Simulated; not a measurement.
# Amorphous HfO2: valence band and core levels, part 7 of 7

How wide do site differences make the core lines of amorphous HfO2? Spin–orbit coupling is left out of the bands throughout.

DFT, PBE, plane-wave PAW, scalar-relativistic; PAW set soft_1.

So far, gap on the k-mesh (eV): step 4 (dynamics at 1925 K) 2.84; step 7 (valence states) 3.89.

**8. Z+1 stand-in on atom 1**

System of this step: Hf13TaO28. The cell holds 42 atoms: 1 Ta, 13 Hf and 28 O. Cell: a = 8.352 Å, b = 8.352 Å, c = 8.352 Å, α = 90.0°, β = 90.0°, γ = 90.0°.

An atom with a screened core hole acts much like the next element, so total energies with that element on different sites give core-level shifts.

The input, input.yaml:

```yaml
crystal:
  lattice:
    - [8.3517684792, 0.0, 0.0]
    - [0.0, 8.3517684792, 0.0]
    - [0.0, 0.0, 8.3517684792]
  atoms:
    - { symbol: Ta, position: [0.4966655139, 0.5018346637, 0.3948318169] }
    - { symbol: Hf, position: [0.4456326622, 0.9846847638, 0.4969572744] }
    - { symbol: Hf, position: [0.8797816025, 0.4767339416, 0.8270548365] }
    - { symbol: Hf, position: [0.7765679075, 0.9854713144, 0.8771577252] }
    - { symbol: Hf, position: [0.7556206964, 0.7395053073, 0.5641499206] }
    - { symbol: Hf, position: [0.3975958168, 0.8510013714, 0.1022879375] }
    - { symbol: Hf, position: [1.1309640119, 0.4668051, 0.5305845299] }
    - { symbol: Hf, position: [0.1779825881, 0.8091460219, 0.7850972808] }
    - { symbol: Hf, position: [0.186271718, 0.5116984571, 0.1220812463] }
    - { symbol: Hf, position: [0.4866100903, 0.4845780896, 0.8579069856] }
    - { symbol: Hf, position: [0.8561365674, 0.2993748463, 1.177951195] }
    - { symbol: Hf, position: [0.7510919421, 0.226498769, 0.5511859034] }
    - { symbol: Hf, position: [0.0408940557, 0.9436323778, 0.2600830246] }
    - { symbol: Hf, position: [0.1892927751, 0.1979094499, 0.82855831] }
    - { symbol: O, position: [0.2826383997, 0.4076861279, 0.348072418] }
    - { symbol: O, position: [0.7417223667, 1.2200696624, 0.7952146681] }
    - { symbol: O, position: [0.074056662, 0.608741346, 0.8870375876] }
    - { symbol: O, position: [0.7748582149, 0.7388352767, 0.8074808777] }
    - { symbol: O, position: [0.4268894103, 0.6095595923, 0.1770140324] }
    - { symbol: O, position: [0.1393831858, 0.7507132501, 0.1533608743] }
    - { symbol: O, position: [0.9122324203, 0.158674045, 0.3779904237] }
    - { symbol: O, position: [0.2125993446, 0.6869466356, 0.5772476815] }
    - { symbol: O, position: [0.6867978517, 0.9815823366, 0.6130673631] }
    - { symbol: O, position: [0.9000061246, 1.0520732456, 0.0904027705] }
    - { symbol: O, position: [1.0209410525, 0.3318460686, -0.0092696114] }
    - { symbol: O, position: [0.6062851319, 0.4981888393, 0.6372579677] }
    - { symbol: O, position: [0.3320779572, 0.3468873547, -0.0127087954] }
    - { symbol: O, position: [0.69982554, 0.4511740506, 0.9923223384] }
    - { symbol: O, position: [0.5422406153, 0.7501675507, 0.4426004228] }
    - { symbol: O, position: [0.3899701076, 0.7047508313, 0.8827611206] }
    - { symbol: O, position: [1.2526599705, 0.992035309, -0.0310459263] }
    - { symbol: O, position: [-0.0983723159, 0.5435800953, 0.5855152747] }
    - { symbol: O, position: [0.2971218709, 1.0184693006, 0.6702341413] }
    - { symbol: O, position: [0.5981492667, 0.9493119027, 0.0395412132] }
    - { symbol: O, position: [0.2964516309, -0.0237291571, 0.305889966] }
    - { symbol: O, position: [0.6982030927, 0.4003027138, 0.3309299667] }
    - { symbol: O, position: [-0.0890366342, 0.8231395046, 0.4049742666] }
    - { symbol: O, position: [0.0067376795, 0.458015176, 0.2760404786] }
    - { symbol: O, position: [0.3109901298, 1.3757572635, 0.6907110967] }
    - { symbol: O, position: [0.5257738469, 0.2026784242, 0.4677414449] }
    - { symbol: O, position: [1.0054599393, 0.979684431, 0.7852536114] }
    - { symbol: O, position: [1.0157899427, 0.2953952007, 0.6754310957] }
kpoints:
  mp_grid: { grid: [2, 2, 2] }
scf:
  occupations: { method: fermi_dirac, width: 0.03 }
  n_extra_bands: 31
hamiltonian:
  xc: pbe
  pseudopotentials: { kind: paw, paw: { folder: soft_1 } }
output:
  forces: true
```

On the command line:

```bash
$ dft run input.yaml --threads 8 --pin off --max-ram 23552MiB --backend cpu --events-out ev --progress --plain --runs-dir out
```

Numbers of over 12 decimals in the logs are rounded to 6 here.

What it wrote:

```text
[...]
Crystal: 42 atoms, lattice volume = 582.553 Å³
Basis set: ecut = 420 eV, 11363 PW (Γ), exchange–correlation on 120×120×120 points (8 copies of the dense FFT grid, shifted against one another)
Bands: 291, of which v1, the nominal top of the filled ones, is band 260 counted from 1 (259 counted from 0)
Symmetry: 1 space group operations
[...]
k-points: 8
[...]
SCF iter   1: F=—  HF=-230288.161912 eV  |F-HF|=—  |Δ(HF+E_count)|=         —  Δρ=8.74e-2  dr2=6.04e1  ethr=3.10e-3  ⟨swp⟩=5.8  Hψ=7906  notcnv=0  defer=32
[...]
SCF iter  18: F=-230272.396609 eV  HF=-230272.396609 eV  |F-HF|=4.86e-8  |Δ(HF+E_count)|=   1.36e-8  Δρ=2.52e-6  dr2=6.51e-8  ethr=1.93e-11  ⟨swp⟩=4.6  Hψ=8720  notcnv=0
SCF 1 converged in 18 iterations: F = -230272.396609 eV  dr2 = 6.51e-8
[...]
SCF converged after 18 iterations
Free energy (F): -230272.396609 eV
[...]
Internal energy: -230272.348725 eV  (E = F + TS)
E sigma→0 (E₀):  -230272.372667 eV
Entropy (-TS):   -0.047884 eV (-1.140 meV/atom)
Fermi energy:    13.257242 eV
[...]
--- Forces (eV/Å), atoms counted from 1 ---
  atom   1  Ta    -0.33069817     0.35731024    -0.56910962
  atom   2  Hf    -0.21726466     0.09607745     0.06145747
  atom   3  Hf     0.06442868    -0.02811322     0.02416551
  atom   4  Hf     0.06559913     0.02326263     0.06032746
  atom   5  Hf     0.35196534    -0.11192154     0.12037980
  atom   6  Hf    -0.08232706     0.20356759    -0.15389668
  atom   7  Hf     0.39701661     0.08315452     0.23832105
  atom   8  Hf    -0.00519944    -0.06629315    -0.06955061
  atom   9  Hf    -0.21498247     0.02736704    -0.27940432
  atom  10  Hf    -0.11564072    -0.08668392    -0.08620192
  atom  11  Hf     0.10323995    -0.12732969    -0.12136889
  atom  12  Hf     0.21502561     0.01090016     0.06181816
  atom  13  Hf    -0.02201975     0.09411517    -0.02888719
  atom  14  Hf     0.01342781     0.10070697    -0.02997478
  atom  15  O      1.33793223     0.25818873    -0.25177918
  atom  16  O     -0.03871011    -0.00397187    -0.01861481
  atom  17  O     -0.00626104    -0.00999157     0.03181888
  atom  18  O     -0.02919999    -0.00752297    -0.03970992
  atom  19  O      0.18010613    -0.34102831     0.77170150
  atom  20  O      0.02193918    -0.06680868     0.02578639
  atom  21  O     -0.00243331    -0.08177882     0.07377432
  atom  22  O     -0.13678483     0.24925783     0.06360140
  atom  23  O     -0.10029397    -0.05341248    -0.08776474
  atom  24  O     -0.04149375    -0.03470951    -0.03138386
  atom  25  O      0.00246397     0.02251320     0.04569013
  atom  26  O     -0.12138771     0.00649141    -0.57325880
  atom  27  O     -0.00239473     0.05588714     0.10812054
  atom  28  O     -0.01248113     0.01490634    -0.01857717
  atom  29  O     -0.25735456    -1.07806777    -0.30825152
  atom  30  O      0.03453712    -0.02806612     0.08845458
  atom  31  O      0.04516953     0.00076336     0.04631469
  atom  32  O     -0.04985006     0.08729825    -0.00484220
  atom  33  O      0.08841989    -0.02404544    -0.09522245
  atom  34  O     -0.01067333    -0.01298397     0.01394084
  atom  35  O      0.07484060     0.00281697     0.06562120
  atom  36  O     -0.96220161     0.43444563     0.54366097
  atom  37  O     -0.08513999    -0.03256099     0.04343848
  atom  38  O      0.13618799     0.04717849     0.06569021
  atom  39  O     -0.07248389    -0.26055937     0.34756239
  atom  40  O     -0.11655595     0.26242425    -0.12704066
  atom  41  O     -0.04527546    -0.00323557    -0.01190915
  atom  42  O     -0.05299629     0.02038394     0.00501691
  max |Σ_I F_I| component: 1.96e-4 eV/Å
```

The job ended after 37 s (8 threads of Arm Neoverse V1, shared host; peak memory 5.5 GiB).

This run has no spin polarisation although its electron count is odd.

This step gave:

| Property | Result |
| --- | --- |
| free energy | -230272.3966 eV |
| energy at zero smearing | -230272.3727 eV |
| smearing term TS | 0.04788 eV |
| Fermi energy | 13.26 eV |

Forces of up to 1.39 eV/Å remain, so this geometry is not at rest at this level.

**9. Z+1 stand-in on atom 2**

System of this step: Hf13TaO28. The cell holds 42 atoms: 13 Hf, 1 Ta and 28 O. Cell: a = 8.352 Å, b = 8.352 Å, c = 8.352 Å, α = 90.0°, β = 90.0°, γ = 90.0°.

The same swap on atom 2.

input.yaml: that of step 8 with these lines changed.

```diff
@@ -6,4 +6,4 @@
   atoms:
-    - { symbol: Ta, position: [0.4966655139, 0.5018346637, 0.3948318169] }
-    - { symbol: Hf, position: [0.4456326622, 0.9846847638, 0.4969572744] }
+    - { symbol: Hf, position: [0.4966655139, 0.5018346637, 0.3948318169] }
+    - { symbol: Ta, position: [0.4456326622, 0.9846847638, 0.4969572744] }
     - { symbol: Hf, position: [0.8797816025, 0.4767339416, 0.8270548365] }
```

What it wrote:

```text
[...]
Crystal: 42 atoms, lattice volume = 582.553 Å³
Basis set: ecut = 420 eV, 11363 PW (Γ), exchange–correlation on 120×120×120 points (8 copies of the dense FFT grid, shifted against one another)
Bands: 291, of which v1, the nominal top of the filled ones, is band 260 counted from 1 (259 counted from 0)
Symmetry: 1 space group operations
[...]
k-points: 8
[...]
atom   5  Hf    -0.03809804    -0.07780137     0.13173481
  atom   6  Hf     0.16892123    -0.14586156     0.06781556
  atom   7  Hf    -0.06165553     0.01226479    -0.03388518
  atom   8  Hf     0.04891393    -0.38960422     0.16543920
[...]
atom  39  O      0.03041834    -0.06558500    -0.02500723
  atom  40  O     -0.73176938    -1.18024216     0.05337761
  atom  41  O      0.10597303     0.04728691    -0.09412746
  atom  42  O     -0.01465240    -0.00408012    -0.01084648
  max |Σ_I F_I| component: 5.80e-5 eV/Å
[key lines of the parts left out:]
SCF converged after 21 iterations
Free energy (F): -230272.444197 eV
Fermi energy:    13.358291 eV
```

Run time: 40 s. Hardware: 8 threads; peak memory 5.5 GiB; 5 min of CPU time.

This step gave:

| Quantity | Value |
| --- | --- |
| free energy | -230272.4442 eV |
| energy at zero smearing | -230272.4218 eV |
| smearing term TS | 0.04482 eV |
| Fermi energy | 13.36 eV |

**10. Z+1 stand-in on atom 3**

System of this step: Hf13TaO28. The cell holds 42 atoms: 13 Hf, 1 Ta and 28 O. Its edges and angles: a = 8.352 Å, b = 8.352 Å, c = 8.352 Å, α = 90.0°, β = 90.0°, γ = 90.0°.

The same swap on atom 3.

input.yaml: that of step 9 with these lines changed.

```diff
@@ -7,4 +7,4 @@
     - { symbol: Hf, position: [0.4966655139, 0.5018346637, 0.3948318169] }
-    - { symbol: Ta, position: [0.4456326622, 0.9846847638, 0.4969572744] }
-    - { symbol: Hf, position: [0.8797816025, 0.4767339416, 0.8270548365] }
+    - { symbol: Hf, position: [0.4456326622, 0.9846847638, 0.4969572744] }
+    - { symbol: Ta, position: [0.8797816025, 0.4767339416, 0.8270548365] }
     - { symbol: Hf, position: [0.7765679075, 0.9854713144, 0.8771577252] }
```

What it wrote:

```text
[...]
Crystal: 42 atoms, lattice volume = 582.553 Å³
Basis set: ecut = 420 eV, 11363 PW (Γ), exchange–correlation on 120×120×120 points (8 copies of the dense FFT grid, shifted against one another)
Bands: 291, of which v1, the nominal top of the filled ones, is band 260 counted from 1 (259 counted from 0)
Symmetry: 1 space group operations
[...]
k-points: 8
[...]
atom   5  Hf    -0.02035093     0.04650647    -0.18179228
  atom   6  Hf    -0.02721636     0.02238004     0.00838112
  atom   7  Hf     0.03660537     0.00316216    -0.14363448
  atom   8  Hf     0.14948850     0.18545020    -0.07765413
[...]
atom  39  O      0.02811628     0.03334312     0.08652548
  atom  40  O     -0.09163060    -0.01686928    -0.01427982
  atom  41  O     -0.07286852     0.02934648    -0.02451188
  atom  42  O     -0.19597483     0.30162643     0.33729800
  max |Σ_I F_I| component: 9.10e-5 eV/Å
[key lines of the parts left out:]
SCF converged after 23 iterations
Free energy (F): -230272.517437 eV
Fermi energy:    13.265567 eV
```

It took 40 s on 8 threads; peak memory 5.5 GiB.

This step gave:

```yaml
free_energy: -230272.5174 eV
energy_at_zero_smearing: -230272.4968 eV
smearing_term_ts: 0.04125 eV
fermi_energy: 13.27 eV
```

**11. Z+1 stand-in on atom 15**

System of this step: Hf14O27F. The cell holds 42 atoms: 14 Hf, 1 F and 27 O. Its edges and angles: a = 8.352 Å, b = 8.352 Å, c = 8.352 Å, α = 90.0°, β = 90.0°, γ = 90.0°.

The same swap on atom 15.

input.yaml: that of step 10 with these lines changed.

```diff
@@ -8,3 +8,3 @@
     - { symbol: Hf, position: [0.4456326622, 0.9846847638, 0.4969572744] }
-    - { symbol: Ta, position: [0.8797816025, 0.4767339416, 0.8270548365] }
+    - { symbol: Hf, position: [0.8797816025, 0.4767339416, 0.8270548365] }
     - { symbol: Hf, position: [0.7765679075, 0.9854713144, 0.8771577252] }
@@ -20,3 +20,3 @@
     - { symbol: Hf, position: [0.1892927751, 0.1979094499, 0.82855831] }
-    - { symbol: O, position: [0.2826383997, 0.4076861279, 0.348072418] }
+    - { symbol: F, position: [0.2826383997, 0.4076861279, 0.348072418] }
     - { symbol: O, position: [0.7417223667, 1.2200696624, 0.7952146681] }
```

What it wrote:

```text
[...]
Crystal: 42 atoms, lattice volume = 582.553 Å³
Basis set: ecut = 420 eV, 11363 PW (Γ), exchange–correlation on 120×120×120 points (8 copies of the dense FFT grid, shifted against one another)
Bands: 298, of which v1, the nominal top of the filled ones, is band 267 counted from 1 (266 counted from 0)
Symmetry: 1 space group operations
[...]
k-points: 8
[...]
atom   5  Hf     0.08983623     0.04848967    -0.00833305
  atom   6  Hf     0.01246811     0.39167532    -0.13801566
  atom   7  Hf    -1.89316152     0.40918992     1.94134176
  atom   8  Hf     0.00548235     0.26351932     0.11685161
[...]
atom  39  O     -0.04706364    -0.07567188    -0.23554638
  atom  40  O     -0.47026561     0.42331292    -0.20111181
  atom  41  O      0.01806704     0.03359006    -0.02577180
  atom  42  O      0.13364212     0.26056476    -0.14382641
  max |Σ_I F_I| component: 2.30e-4 eV/Å
[key lines of the parts left out:]
SCF converged after 21 iterations
Free energy (F): -236303.255259 eV
Fermi energy:    13.789543 eV
```

Run time: 54 s. Hardware: 8 threads; peak memory 5.6 GiB.

Numbers from this step:

| Quantity | Value |
| --- | --- |
| free energy | -236303.2553 eV |
| energy at zero smearing | -236303.2379 eV |
| smearing term TS | 0.03471 eV |
| Fermi energy | 13.79 eV |

**12. Z+1 stand-in on atom 16**

System of this step: Hf14O27F. The cell holds 42 atoms: 14 Hf, 27 O and 1 F. Cell: a = 8.352 Å, b = 8.352 Å, c = 8.352 Å, α = 90.0°, β = 90.0°, γ = 90.0°.

The same swap on atom 16.

input.yaml: that of step 11 with these lines changed.

```diff
@@ -20,4 +20,4 @@
     - { symbol: Hf, position: [0.1892927751, 0.1979094499, 0.82855831] }
-    - { symbol: F, position: [0.2826383997, 0.4076861279, 0.348072418] }
-    - { symbol: O, position: [0.7417223667, 1.2200696624, 0.7952146681] }
+    - { symbol: O, position: [0.2826383997, 0.4076861279, 0.348072418] }
+    - { symbol: F, position: [0.7417223667, 1.2200696624, 0.7952146681] }
     - { symbol: O, position: [0.074056662, 0.608741346, 0.8870375876] }
```

What it wrote:

```text
[...]
Crystal: 42 atoms, lattice volume = 582.553 Å³
Basis set: ecut = 420 eV, 11363 PW (Γ), exchange–correlation on 120×120×120 points (8 copies of the dense FFT grid, shifted against one another)
Bands: 298, of which v1, the nominal top of the filled ones, is band 267 counted from 1 (266 counted from 0)
Symmetry: 1 space group operations
[...]
k-points: 8
[...]
atom   5  Hf     0.29478691    -0.33724894    -0.28458269
  atom   6  Hf    -0.37393635    -0.15168495     0.20446979
  atom   7  Hf    -0.07284417     0.09475956    -0.18187833
  atom   8  Hf     0.21598225    -0.21703330     0.00773983
[...]
atom  39  O      0.12989493    -0.03519017     0.16713974
  atom  40  O      0.04685389     0.15080551     0.25953851
  atom  41  O     -0.60427585     0.40288176    -0.00746938
  atom  42  O     -0.64341736    -0.39863726     0.28206802
  max |Σ_I F_I| component: 1.18e-4 eV/Å
[key lines of the parts left out:]
SCF converged after 21 iterations
Free energy (F): -236303.725329 eV
Fermi energy:    13.809284 eV
```

Elapsed: 42 s, on 8 threads; peak memory 5.6 GiB; 5.3 min of CPU time.

This step gave:

| Item | Value |
| --- | --- |
| free energy | -236303.7253 eV |
| energy at zero smearing | -236303.7099 eV |
| smearing term TS | 0.03088 eV |
| Fermi energy | 13.81 eV |

**13. Z+1 stand-in on atom 17**

System of this step: Hf14O27F. The cell holds 42 atoms: 14 Hf, 27 O and 1 F. Cell: a = 8.352 Å, b = 8.352 Å, c = 8.352 Å, α = 90.0°, β = 90.0°, γ = 90.0°.

The same swap on atom 17.

input.yaml: that of step 12 with these lines changed.

```diff
@@ -21,4 +21,4 @@
     - { symbol: O, position: [0.2826383997, 0.4076861279, 0.348072418] }
-    - { symbol: F, position: [0.7417223667, 1.2200696624, 0.7952146681] }
-    - { symbol: O, position: [0.074056662, 0.608741346, 0.8870375876] }
+    - { symbol: O, position: [0.7417223667, 1.2200696624, 0.7952146681] }
+    - { symbol: F, position: [0.074056662, 0.608741346, 0.8870375876] }
     - { symbol: O, position: [0.7748582149, 0.7388352767, 0.8074808777] }
```

What it wrote:

```text
[...]
Crystal: 42 atoms, lattice volume = 582.553 Å³
Basis set: ecut = 420 eV, 11363 PW (Γ), exchange–correlation on 120×120×120 points (8 copies of the dense FFT grid, shifted against one another)
Bands: 298, of which v1, the nominal top of the filled ones, is band 267 counted from 1 (266 counted from 0)
Symmetry: 1 space group operations
[...]
k-points: 8
[...]
atom   5  Hf    -0.09211763     0.10879982    -0.33154976
  atom   6  Hf     0.14199272     0.21933014     0.23004632
  atom   7  Hf    -0.18809673    -0.52426923    -0.75669043
  atom   8  Hf     1.34205768     2.99209821    -1.03717931
[...]
atom  39  O     -0.09218171     0.23326521     0.17458659
  atom  40  O     -0.14023105     0.02480553     0.03144337
  atom  41  O      0.11787937    -0.28771760    -0.04675259
  atom  42  O      0.12327126     0.16258272     0.11473896
  max |Σ_I F_I| component: 1.57e-4 eV/Å
[key lines of the parts left out:]
SCF converged after 19 iterations
Free energy (F): -236303.478688 eV
Fermi energy:    13.794664 eV
```

Wall time 38 s (8 threads); peak memory 5.7 GiB.

This step gave:

* free energy: -236303.4787 eV
* energy at zero smearing: -236303.4652 eV
* smearing term TS: 0.02705 eV
* Fermi energy: 13.79 eV

**14. Shifts from the Z+1 runs**

An atom with a screened core hole acts like the next element, so the difference of two such total energies is the shift between the two sites; positive is more bound. Shifts count from the last listed atom of each element.

| atom | region | replaced by | shell meant | free energy (eV) | shift (eV) |
| --- | --- | --- | --- | --- | --- |
| Hf1 | - | Ta | 4f | -230272.397 | +0.12 |
| Hf2 | - | Ta | 4f | -230272.444 | +0.07 |
| Hf3 | - | Ta | 4f | -230272.517 | +0.00 |
| O15 | - | F | 1s | -236303.255 | +0.22 |
| O16 | - | F | 1s | -236303.725 | -0.25 |
| O17 | - | F | 1s | -236303.479 | +0.00 |

The stand-in's nearest image is 8.4 Å away. The method gives no absolute levels and the same shift for every shell of an atom.

**15. Outcome**

| Property | Result |
| --- | --- |
| strongest listed peak within 13 eV of the zero, at 1486.7 eV | 10.4 eV binding, mostly Hf 4f |
| strongest listed peak within 13 eV of the zero, at 21.2 eV | 1.2 eV binding, mostly O 2p |
| Hf 5d centre of the filled part | -5.55 eV (2.2 states an atom) |
| Hf 4f centre of the filled part | -10.39 eV (14.0 states an atom) |
| spread of the Hf level over the listed sites | 0.12 eV |
| spread of the O level over the listed sites | 0.47 eV |

Over the listed sites the core levels spread as follows: Hf 0.12 eV and O 0.47 eV. Among the sites run, the most bound O 1s level is that of O15, bonded to 3 Hf; the least bound, 0.47 eV shallower, that of O16, bonded to 3 Hf. At 21.2 eV the valence spectrum has its highest listed peaks within 8.75 eV at 1.2 eV (O 2p) and 3.0 eV (O 2p). At 1486.7 eV the valence spectrum has its highest listed peak within 13 eV at 10.4 eV (Hf 4f). The shell named is the one with most of the intensity, cross sections included, not always the one with most states there. In the main run, from 1486.7 eV towards hard X-rays the O 2s share grows by 15 points, as its cross section falls more slowly with photon energy than those of the shells it gains on. Semilocal functionals put filled localised shells such as Hf 4f too near the top of the filled states. The spectra rest on a 2×2×2 mesh, so closely spaced maxima can be ripples of the mesh. Spin–orbit coupling is left out, which matters for the heavy atoms here. The dynamics last under a picosecond in a cell of a few dozen atoms, so the model holds more coordination defects than a real glass, and only a few sites got holes.

[Logs are printed without paths, hosts, clocks, repeated set-up lines and the standing remarks that a program may print on its own settings, such as how far it seeks lower states.]

[Hosts, paths, dates, database ids (printed as entryN), source tags and the programs' standing remarks are cut or masked in the printed files.]

[Maps of the electrostatic potential energy from the program leave out the sawtooth potential of an applied field or a dipole correction, so their vacuum need not be flat; work functions include it.]
